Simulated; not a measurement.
## LaH3 (model cell, started as ReO3 type), mode at Γ of 254.3i cm⁻¹, pattern of space group no. 155: energy from the parent against largest atomic shift, fitted and tested on a withheld row

System: LaH3 (model cell, started as ReO3 type), mode at Γ of 254.3i cm⁻¹, pattern of space group no. 155, 1 La and 3 H in the cell. Cell as run: a = 4.631, b = 4.631, c = 4.631 Å, angles 90.0, 90.0, 90.0°, 4 atoms. From the study “LaH3 (model cell, started as ReO3 type): following an unstable mode”.

Method: DFT PBE, scalar-relativistic, plane waves, PAW. Settings shared by all rows: cutoff 420 eV. Each path keeps the symmetry of its pattern, so a lower phase may lie along a pattern not tried. Spin-orbit coupling is left out, which can matter for the heavy elements here. The starting cell was built on a prototype and not taken from a measurement, so the phase need not exist.

Computed values, one withheld:

```tsv
largest atomic shift (Å)	energy from the parent (meV/atom)
0	0.00
0.04	-0.14
0.08	?
0.14	-1.58
0.22	-3.28
0.32	-4.67
0.45	-2.14
0.6	12.06
```

**Question.** Choose a law, fit it, and give the withheld energy from the parent (largest atomic shift = 0.08 Å).

**Law.** Measured from the parent, where it is zero, the energy is expanded in even powers of the amplitude, as for a mode whose two signs are alike. In symbols, E = c2 u² + c4 u⁴ + c6 u⁶, with energy from the parent in meV/atom.

**Fit.** Least squares on 6 rows gives c2 = -87.9953, c4 = 440.568 and c6 = -286.358.

```tsv
largest atomic shift (Å)	computed	fit	computed − fit
0.04	-0.14	-0.140	0.000
0.14	-1.58	-1.558	-0.022
0.22	-3.28	-3.259	-0.021
0.32	-4.67	-4.699	0.029
0.45	-2.14	-2.131	-0.009
0.6	12.06	12.059	0.001
```

The quadratic term is negative, so the parent is unstable along this mode; the fit's minimum lies at u = 0.335 Å, 4.73 meV/atom down.

**Prediction.** At largest atomic shift = 0.08 Å the law predicts -0.545 meV/atom. The computed value is -0.56 meV/atom, 0.015 below the prediction. The row lies between fitted rows, so this is an interpolation. The miss is about equal to the rms residual of the fit, 0.017.

Wall times in the study that this comes from, which may hold more runs than are used here (PBE, LaH3, 4 atoms, cutoff 420 eV), all on 4 threads of Arm Neoverse V2, shared host:

| run | k-mesh | q-mesh | runs | wall time |
| --- | --- | --- | --- | --- |
| SCF | 4×4×4 | – | 1 | 0.36 s |
| cell relaxation | 6×6×6 | – | 2 | 2.7 to 4.3 s each |
| SCF | 6×6×6 | – | 1 | 0.5 s |
| cell relaxation | 8×8×8 | – | 2 | 1.4 to 16 s each |
| DFPT phonons and Raman tensors | 8×8×8 | – | 1 | 61 s |
| DFPT phonons | 8×8×8 | 4×4×4 | 1 | 3.6 min |
| SCF | 8×8×8 | – | 17 | 0.65 to 6.9 s each |
| DFPT phonons and Raman tensors | 6×6×6 | – | 1 | 52 s |

[Logs are printed without paths, hosts, clocks, repeated set-up lines and the standing remarks that a program may print on its own settings, such as how far it seeks lower states.]

[Hosts, paths, dates, database ids (printed as entryN), source tags and the programs' standing remarks are cut or masked in the printed files.]
